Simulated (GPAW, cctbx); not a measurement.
## What do these deviations say about the bonding?

Be4Te3Se, P-43m (no. 215), a = 5.5493 Å, b = 5.5493 Å, c = 5.5493 Å, α = 90.00°, β = 90.00°, γ = 90.00°.

```csv
atom,mult.,x,y,z
Te1,3,0,0,1/2
Se1,1,1/2,1/2,1/2
Be1,4,0.2602,0.2602,0.7398
```

The cell is our own: ordered zincblende alloy in the eight-atom cube, 3 of 4 Se sites given to Te.

Absolute values of the static structure factors of the conventional cell from DFT (PBE, GPAW) against free spherical atoms, in electrons:

| hkl | d (Å) | free atoms | crystal |
| --- | --- | --- | --- |
| 010 | 5.549 | 16.11 | 16.12 |
| 011 | 3.924 | 16.12 | 16.09 |
| 111 | 3.204 | 162.62 | 163.11 |
| 020 | 2.775 | 147.75 | 147.60 |
| 021 | 2.482 | 15.18 | 15.12 |
| 121 | 2.265 | 14.34 | 14.28 |
| 022 | 1.962 | 147.31 | 147.16 |
| 122 | 1.850 | 12.90 | 12.93 |
| 030 | 1.850 | 14.70 | 14.67 |
| 031 | 1.755 | 13.17 | 13.18 |

**Question.** Which way does charge move, and which reflections show it best?

Project each element's phase sum on the total phase. |F| rises if density moves to atoms that scatter in phase and falls if it moves to atoms that scatter against it; the rule is for low angles, since changes of shape take over beyond. Where all elements are in phase the terms compete, and the compactness of the donor's and the acceptor's density matters too.

| hkl | Te in phase | Se in phase | Be in phase | change (e) | (%) |
| --- | --- | --- | --- | --- | --- |
| 010 | +1.0 | -1.0 | -0.3 | +0.01 | 0.0 |
| 011 | +1.0 | -1.0 | 0.0 | -0.03 | -0.2 |
| 111 | +3.0 | +1.0 | +0.2 | +0.49 | +0.3 |
| 020 | +3.0 | +1.0 | -4.0 | -0.15 | -0.1 |
| 021 | +1.0 | -1.0 | +0.3 | -0.05 | -0.3 |
| 121 | +1.0 | -1.0 | +0.1 | -0.07 | -0.5 |
| 022 | +3.0 | +1.0 | +3.9 | -0.16 | -0.1 |
| 122 | +1.0 | -1.0 | -0.3 | +0.02 | +0.2 |

Low-angle reflections that set elements apart and change by more than 0.05 e: 111, 020, 021 and 121 (010, 011 and 122 hardly move and tell little). The signs fit a gain of density on Se and a loss on Te, apart from 111. The best witness is 121, -0.5 %, where Se enters with -1.0. The real-space density agrees: Voronoi charges Te +0.04, Se -0.05, Be -0.01 e. The shortest bond, Se–Be, has Δρ = +0.12 e/Å³ at its midpoint, a covalent bond charge.

Wall times of the underlying runs (Be4Te3Se), on shared hosts:

| program | run | level | atoms | k-mesh | cutoff | hardware | wall time |
| --- | --- | --- | --- | --- | --- | --- | --- |
| GPAW | relaxation | PBE | 8 | 4×4×4 | 650 eV | 4 MPI ranks of Intel Xeon at 2.60GHz (Ice Lake) | 34 s |
| GPAW | SCF and density | PBE | 8 | 4×4×4 | 600 eV | 4 MPI ranks of Intel Xeon at 2.60GHz (Ice Lake) | 11 s |
| cctbx | structure factors | – | – | – | – | 1 thread of Intel Xeon at 2.60GHz (Ice Lake) | 0.56 s |

Each time is that of one step. Some steps read the files of earlier runs, which need not all be listed here.

[Outputs are excerpts: Python notices, other lines and further rows are left out; steps that failed or that the build refused (PBEsol, TPSS) are not shown.]

[Logs are printed without paths, hosts, clocks, repeated set-up lines and the standing remarks that a program may print on its own settings, such as how far it seeks lower states.]
